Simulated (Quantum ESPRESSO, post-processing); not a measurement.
# 2H-WSSe, 1 layer, stepped through biaxial strain, part 7 of 7

Wanted: a table for 2H-WSSe, 1 layer against biaxial strain, and what can be fitted to it.

Quantum ESPRESSO 7.5; plane-wave DFT, PBE, GBRV ultrasoft pseudopotentials.

So far. Step 9 (Relaxation with pw.x, 3 %): The relaxation lowers the energy by 7 meV an atom.

**11. Relaxation with pw.x, 4 %**

Input file m8.relax.in:

```
&control
  prefix = 'm8.relax'
  outdir = './out'
  pseudo_dir = './pseudo'
  nstep = 40
  forc_conv_thr = 0.0003
  calculation = 'relax'
  tstress = .true.
/
&system
  ibrav = 0
  nat = 3
  ntyp = 3
  ecutwfc = 50
  ecutrho = 250
  occupations = 'smearing'
  smearing = 'fd'
  degauss = 0.002
/
&electrons
  conv_thr = 1e-09
  mixing_beta = 0.4
  electron_maxstep = 120
  mixing_mode = 'plain'
/
&ions
/
ATOMIC_SPECIES
  Se  78.9710  se_pbe_v1.uspp.F.UPF
  W   183.8400  w_pbe_v1.2.uspp.F.UPF
  S   32.0600  s_pbe_v1.4.uspp.F.UPF
CELL_PARAMETERS angstrom
  3.38096629000000 0.00000000000000 0.00000000000000
  -1.69048314552000 2.92800269632000 0.00000000000000
  0.00000000000000 0.00000000000000 18.60481280800000
ATOMIC_POSITIONS crystal
  Se  0.333333333300 0.666666666700 0.412920566000
  W   0.000000000000 0.000000000000 0.505096584000
  S   0.333333333300 0.666666666700 0.587804651600
K_POINTS automatic
  12 12 1 0 0 0
```

Started as:

```sh
OMP_NUM_THREADS=1 mpirun -n 4 pw.x -nk 4 -in m8.relax.in > m8.relax.out
```

The log of the run:

```text
[banner, memory and clock lines left out]
Program PWSCF v.7.5 starts
[...]
Message from routine setup:
[...]
number of electrons       =        26.00
     number of Kohn-Sham states=           17
     kinetic-energy cutoff     =      50.0000  Ry
     charge density cutoff     =     250.0000  Ry
[...]
number of k points=    19  Fermi-Dirac smearing, width (Ry)=  0.0020
[...]
Dense  grid:    82827 G-vectors     FFT dimensions: (  36,  36, 180)
[...]
negative rho (up, down):  6.352E-02 0.000E+00
     Starting wfcs are   21 randomized atomic wfcs
[...]
negative rho (up, down):  6.508E-02 0.000E+00
[...]
estimated scf accuracy    <       0.10831107 Ry
[...]
negative rho (up, down):  6.591E-02 0.000E+00
[...]
estimated scf accuracy    <       0.09997437 Ry
[...]
negative rho (up, down):  6.708E-02 0.000E+00
[...]
estimated scf accuracy    <       0.02393968 Ry
[...]
negative rho (up, down):  6.752E-02 0.000E+00
[...]
estimated scf accuracy    <       0.01236895 Ry
[...]
negative rho (up, down):  6.829E-02 0.000E+00
[...]
estimated scf accuracy    <       0.00068924 Ry
[...]
negative rho (up, down):  6.840E-02 0.000E+00
[...]
estimated scf accuracy    <       0.00014544 Ry
[...]
negative rho (up, down):  6.832E-02 0.000E+00
[...]
estimated scf accuracy    <       0.00000630 Ry
[...]
negative rho (up, down):  6.829E-02 0.000E+00
[...]
estimated scf accuracy    <       0.00000307 Ry
[...]
negative rho (up, down):  6.824E-02 0.000E+00
[...]
estimated scf accuracy    <       0.00000009 Ry
[...]
negative rho (up, down):  6.824E-02 0.000E+00
[...]
estimated scf accuracy    <       0.00000007 Ry
[...]
negative rho (up, down):  6.823E-02 0.000E+00
[...]
estimated scf accuracy    <       0.00000001 Ry
[...]
negative rho (up, down):  6.823E-02 0.000E+00
[...]
the Fermi energy is     0.3293 ev
!    total energy              =    -226.98085528 Ry
     estimated scf accuracy    <          1.1E-10 Ry
     smearing contrib. (-TS)   =      -0.00000000 Ry
     internal energy E=F+TS    =    -226.98085528 Ry
[...]
one-electron contribution =    -876.14708849 Ry
     hartree contribution      =     437.99113082 Ry
     xc contribution           =     -79.23695508 Ry
     ewald contribution        =     290.41205746 Ry
     convergence has been achieved in  12 iterations
     negative rho (up, down):  6.823E-02 0.000E+00
[...]
Total force =     0.040917     Total SCF correction =     0.000041
[...]
negative rho (up, down):  6.823E-02 0.000E+00
[...]
negative rho (up, down):  6.823E-02 0.000E+00
[...]
negative rho (up, down):  6.823E-02 0.000E+00
[...]
estimated scf accuracy    <       0.00009059 Ry
[...]
negative rho (up, down):  6.822E-02 0.000E+00
[...]
estimated scf accuracy    <       0.00012478 Ry
[...]
negative rho (up, down):  6.822E-02 0.000E+00
[...]
estimated scf accuracy    <       0.00001164 Ry
[...]
negative rho (up, down):  6.822E-02 0.000E+00
[...]
estimated scf accuracy    <       0.00001274 Ry
[...]
negative rho (up, down):  6.822E-02 0.000E+00
[...]
estimated scf accuracy    <       0.00000039 Ry
[...]
negative rho (up, down):  6.822E-02 0.000E+00
[...]
estimated scf accuracy    <       0.00000013 Ry
[...]
negative rho (up, down):  6.822E-02 0.000E+00
[...]
estimated scf accuracy    <          7.1E-09 Ry
[...]
negative rho (up, down):  6.822E-02 0.000E+00
[...]
the Fermi energy is     0.3197 ev
!    total energy              =    -226.98225694 Ry
     estimated scf accuracy    <          4.3E-10 Ry
     smearing contrib. (-TS)   =      -0.00000000 Ry
     internal energy E=F+TS    =    -226.98225694 Ry
[...]
one-electron contribution =    -879.62802653 Ry
     hartree contribution      =     439.72284487 Ry
     xc contribution           =     -79.26005684 Ry
     ewald contribution        =     292.18298156 Ry
     convergence has been achieved in   8 iterations
     negative rho (up, down):  6.822E-02 0.000E+00
[...]
Total force =     0.027510     Total SCF correction =     0.000073
[...]
negative rho (up, down):  6.822E-02 0.000E+00
[...]
negative rho (up, down):  6.820E-02 0.000E+00
[...]
negative rho (up, down):  6.821E-02 0.000E+00
[...]
estimated scf accuracy    <       0.00010401 Ry
[...]
negative rho (up, down):  6.819E-02 0.000E+00
[...]
estimated scf accuracy    <       0.00012657 Ry
[...]
negative rho (up, down):  6.819E-02 0.000E+00
[...]
estimated scf accuracy    <       0.00001345 Ry
[...]
negative rho (up, down):  6.819E-02 0.000E+00
[...]
estimated scf accuracy    <       0.00001497 Ry
[...]
negative rho (up, down):  6.819E-02 0.000E+00
[...]
estimated scf accuracy    <       0.00000044 Ry
[...]
negative rho (up, down):  6.819E-02 0.000E+00
[...]
estimated scf accuracy    <       0.00000017 Ry
[...]
negative rho (up, down):  6.819E-02 0.000E+00
[...]
estimated scf accuracy    <       0.00000001 Ry
[...]
negative rho (up, down):  6.819E-02 0.000E+00
[...]
estimated scf accuracy    <          4.5E-10 Ry
[...]
negative rho (up, down):  6.819E-02 0.000E+00
[...]
the Fermi energy is     0.3215 ev
!    total energy              =    -226.98315094 Ry
     estimated scf accuracy    <          9.3E-11 Ry
     smearing contrib. (-TS)   =      -0.00000000 Ry
     internal energy E=F+TS    =    -226.98315094 Ry
[...]
one-electron contribution =    -883.44993683 Ry
     hartree contribution      =     441.62314095 Ry
     xc contribution           =     -79.28582663 Ry
     ewald contribution        =     294.12947156 Ry
     convergence has been achieved in   9 iterations
     negative rho (up, down):  6.819E-02 0.000E+00
[...]
Total force =     0.012161     Total SCF correction =     0.000050
[...]
negative rho (up, down):  6.819E-02 0.000E+00
[...]
negative rho (up, down):  6.817E-02 0.000E+00
[...]
negative rho (up, down):  6.818E-02 0.000E+00
[...]
estimated scf accuracy    <       0.00006457 Ry
[...]
negative rho (up, down):  6.817E-02 0.000E+00
[...]
estimated scf accuracy    <       0.00007225 Ry
[...]
negative rho (up, down):  6.817E-02 0.000E+00
[...]
estimated scf accuracy    <       0.00000803 Ry
[...]
negative rho (up, down):  6.817E-02 0.000E+00
[...]
estimated scf accuracy    <       0.00000890 Ry
[...]
negative rho (up, down):  6.817E-02 0.000E+00
[...]
estimated scf accuracy    <       0.00000030 Ry
[...]
negative rho (up, down):  6.817E-02 0.000E+00
[...]
estimated scf accuracy    <       0.00000011 Ry
[...]
negative rho (up, down):  6.817E-02 0.000E+00
[...]
estimated scf accuracy    <          8.5E-09 Ry
[...]
negative rho (up, down):  6.817E-02 0.000E+00
[...]
estimated scf accuracy    <          2.1E-10 Ry
[...]
negative rho (up, down):  6.817E-02 0.000E+00
[...]
the Fermi energy is     0.3135 ev
!    total energy              =    -226.98335972 Ry
     estimated scf accuracy    <          4.7E-11 Ry
     smearing contrib. (-TS)   =      -0.00000000 Ry
     internal energy E=F+TS    =    -226.98335972 Ry
[...]
one-electron contribution =    -886.47773782 Ry
     hartree contribution      =     443.12831091 Ry
     xc contribution           =     -79.30656134 Ry
     ewald contribution        =     295.67262853 Ry
     convergence has been achieved in   9 iterations
     negative rho (up, down):  6.817E-02 0.000E+00
[...]
Total force =     0.000513     Total SCF correction =     0.000039
[...]
negative rho (up, down):  6.817E-02 0.000E+00
[...]
negative rho (up, down):  6.817E-02 0.000E+00
[...]
negative rho (up, down):  6.817E-02 0.000E+00
[...]
estimated scf accuracy    <       0.00000010 Ry
[...]
negative rho (up, down):  6.817E-02 0.000E+00
[...]
estimated scf accuracy    <       0.00000010 Ry
[...]
negative rho (up, down):  6.817E-02 0.000E+00
[...]
estimated scf accuracy    <          8.9E-09 Ry
[...]
negative rho (up, down):  6.817E-02 0.000E+00
[...]
estimated scf accuracy    <       0.00000001 Ry
[...]
negative rho (up, down):  6.817E-02 0.000E+00
[...]
estimated scf accuracy    <          5.4E-10 Ry
[...]
negative rho (up, down):  6.817E-02 0.000E+00
[...]
estimated scf accuracy    <          9.9E-11 Ry
[...]
negative rho (up, down):  6.817E-02 0.000E+00
[...]
the Fermi energy is     0.3126 ev
!    total energy              =    -226.98336008 Ry
     estimated scf accuracy    <          5.6E-12 Ry
     smearing contrib. (-TS)   =      -0.00000000 Ry
     internal energy E=F+TS    =    -226.98336008 Ry
[...]
one-electron contribution =    -886.35532252 Ry
     hartree contribution      =     443.06745722 Ry
     xc contribution           =     -79.30571518 Ry
     ewald contribution        =     295.61022041 Ry
     convergence has been achieved in   7 iterations
     negative rho (up, down):  6.817E-02 0.000E+00
[...]
Total force =     0.000011     Total SCF correction =     0.000012
[...]
negative rho (up, down):  6.817E-02 0.000E+00
[...]
```

Wall time 1.7 min (4 MPI ranks of Arm Neoverse V1, shared host); peak memory 0.91 GiB; 6.7 min of CPU time.

Relaxation path:

```tsv
step	energy less that of the first step (eV)	largest force (eV/Å)
1	0.0000	0.7470
2	-0.0191	0.5031
3	-0.0312	0.2234
4	-0.0341	0.0096
5	-0.0341	0.0002
```

The atoms that moved most (Å):

```tsv
atom	dx	dy	dz	length
Se1	0.000	0.000	0.045	0.045
S3	0.000	0.000	-0.045	0.045
```

Final coordinates:

```
Se W S
1.0
     3.38097    0.00000    0.00000
    -1.69048    2.92800    0.00000
     0.00000    0.00000   18.60481
Se W S
1 1 1
Direct
  0.33333 0.66667 0.41534
  0.00000 0.00000 0.50508
  0.33333 0.66667 0.58540
```

The relaxation lowers the energy by 11 meV an atom.

Read from the output:

```
free energy  : -3088.2659 eV
Fermi energy : 0.3126 eV
```

**12. Ground state, 4 %**

Input file m8.scf.in:

```
&control
  prefix = 'm8.scf'
  outdir = './out'
  pseudo_dir = './pseudo'
  calculation = 'scf'
  tprnfor = .true.
  tefield = .true.
  dipfield = .true.
/
&system
  ibrav = 0
  nat = 3
  ntyp = 3
  ecutwfc = 40
  ecutrho = 200
  occupations = 'smearing'
  smearing = 'fd'
  degauss = 0.002
  edir = 3
  emaxpos = 0.97
  eopreg = 0.04
  eamp = 0.0
  nbnd = 17
/
&electrons
  conv_thr = 1e-09
  mixing_beta = 0.4
  electron_maxstep = 120
  mixing_mode = 'plain'
/
ATOMIC_SPECIES
  Se  78.9710  se_pbe_v1.uspp.F.UPF
  W   183.8400  w_pbe_v1.2.uspp.F.UPF
  S   32.0600  s_pbe_v1.4.uspp.F.UPF
CELL_PARAMETERS angstrom
  3.38096629000000 0.00000000000000 0.00000000000000
  -1.69048314552000 2.92800269632000 0.00000000000000
  0.00000000000000 0.00000000000000 18.60481280800000
ATOMIC_POSITIONS crystal
  Se  0.333333333300 0.666666666700 0.415341838200
  W   0.000000000000 0.000000000000 0.505081201200
  S   0.333333333300 0.666666666700 0.585398762200
K_POINTS automatic
  12 12 1 0 0 0
```

Started as:

```sh
OMP_NUM_THREADS=1 mpirun -n 4 pw.x -nk 4 -in m8.scf.in > m8.scf.out
```

The log of the run:

```text
[banner, memory and clock lines left out]
Program PWSCF v.7.5 starts
[...]
number of electrons       =        26.00
     number of Kohn-Sham states=           17
     kinetic-energy cutoff     =      40.0000  Ry
     charge density cutoff     =     200.0000  Ry
[...]
number of k points=    74  Fermi-Dirac smearing, width (Ry)=  0.0020
[...]
Dense  grid:    59325 G-vectors     FFT dimensions: (  30,  30, 160)
[...]
negative rho (up, down):  6.452E-02 0.000E+00
[...]
Starting wfcs are   21 randomized atomic wfcs
[...]
negative rho (up, down):  6.539E-02 0.000E+00
[...]
estimated scf accuracy    <       0.11033342 Ry
[...]
negative rho (up, down):  6.585E-02 0.000E+00
[...]
estimated scf accuracy    <       0.18163451 Ry
[...]
negative rho (up, down):  6.656E-02 0.000E+00
[...]
estimated scf accuracy    <       0.05413771 Ry
[...]
negative rho (up, down):  6.699E-02 0.000E+00
[...]
estimated scf accuracy    <       0.01422832 Ry
[...]
negative rho (up, down):  6.754E-02 0.000E+00
[...]
estimated scf accuracy    <       0.00074325 Ry
[...]
negative rho (up, down):  6.761E-02 0.000E+00
[...]
estimated scf accuracy    <       0.00023997 Ry
[...]
negative rho (up, down):  6.759E-02 0.000E+00
[...]
estimated scf accuracy    <       0.00001197 Ry
[...]
negative rho (up, down):  6.756E-02 0.000E+00
[...]
estimated scf accuracy    <       0.00000204 Ry
[...]
negative rho (up, down):  6.754E-02 0.000E+00
[...]
estimated scf accuracy    <       0.00000016 Ry
[...]
negative rho (up, down):  6.753E-02 0.000E+00
[...]
estimated scf accuracy    <       0.00000002 Ry
[...]
negative rho (up, down):  6.753E-02 0.000E+00
[...]
Total length         33.7517 bohr
[...]
estimated scf accuracy    <          9.3E-09 Ry
[...]
negative rho (up, down):  6.753E-02 0.000E+00
[...]
Computed dipole along edir(3) :
        Dipole               -0.0715 Ry au,         -0.1818 Debye
        Dipole field         -0.0007 Ry au,
        Potential amp.        0.0488 Ry
        Total length         33.7517 bohr
[...]
the Fermi energy is     0.3182 ev
!    total energy              =    -226.97808050 Ry
     estimated scf accuracy    <          8.4E-11 Ry
     smearing contrib. (-TS)   =      -0.00000000 Ry
     internal energy E=F+TS    =    -226.97808050 Ry
[...]
one-electron contribution =    -886.32980476 Ry
     hartree contribution      =     443.04801133 Ry
     xc contribution           =     -79.30655923 Ry
     ewald contribution        =     295.61022046 Ry
     electric field correction =       0.00005170 Ry
     convergence has been achieved in  12 iterations
     negative rho (up, down):  6.753E-02 0.000E+00
[...]
Total force =     0.000115     Total SCF correction =     0.000021
[...]
```

It took 40 s on 4 MPI ranks; peak memory 0.76 GiB.

This step gave:

* free energy: -3088.1941 eV
* Fermi energy: 0.3182 eV
* dipole along the normal: -0.03785 e·Å
* valence top, on the run's zero: -0.1238 eV
* conduction bottom, on the run's zero: 0.7752 eV
* gap by band count: 0.8991 eV

**13. The series side by side**

The series in one table, energies over the lowest:

```tsv
biaxial strain	energy (eV)	gap along the path (eV)	upper vacuum level over the valence top of the mesh (eV)	lower vacuum level over that top (eV)
-4 %	0.1636	1.597	5.656	4.887
-3 %	0.0909	1.654	5.682	4.922
-2 %	0.0404	1.709	5.712	4.961
-1 %	0.0105	1.761	5.745	5.004
0 %	0.0000	1.704	5.782	5.051
1 %	0.0077	1.533	5.776	5.054
2 %	0.0324	1.305	5.706	4.994
3 %	0.0733	1.094	5.644	4.942
4 %	0.1293	0.8991	5.589	4.898
```

**14. A check by hand**

A parabola through the energies within ±2 % has E = 91.02 eV × ε² -0.188 eV × ε; for the curvature, over A = 9.153 Å² this is 91.02 × 1/9.153 × 16.02 = 159 N/m.

**15. Summary of results**

* C11 + C12: 159 N/m
* gap along the path, at -4 % and at 4 %: 1.60, 0.90 eV
* upper vacuum level over the valence top of the mesh, at -4 % and at 4 %: 5.66, 5.59 eV
* lower vacuum level over that top, at -4 % and at 4 %: 4.89, 4.90 eV

In words: The series holds 9 members; C11 + C12: 159 N/m (PBE, GBRV ultrasoft). The energy is lowest near zero strain. From -4 % to 4 % the gap along the path goes from 1.60 to 0.90 eV by way of 1.76 at -1 %. From -4 % to 4 % the upper vacuum level over the valence top of the mesh goes from 5.66 to 5.59 eV by way of 5.78 at 0 %. From -4 % to 4 % the lower vacuum level over that top goes from 4.89 to 4.90 eV by way of 5.05 at 1 %. Semilocal gaps are too small; the 1×1 cell can't ripple over many cells under compression as a free sheet would. No spin-orbit coupling.

[Logs are printed without paths, hosts, clocks, repeated set-up lines and the standing remarks that a program may print on its own settings, such as how far it seeks lower states.]

[Hosts, paths, dates, database ids (printed as entryN), source tags and the programs' standing remarks are cut or masked in the printed files.]

[Maps of the electrostatic potential energy from the unnamed code leave out the sawtooth potential of an applied field or a dipole correction, so their vacuum need not be flat; planar profiles and work functions include it.]
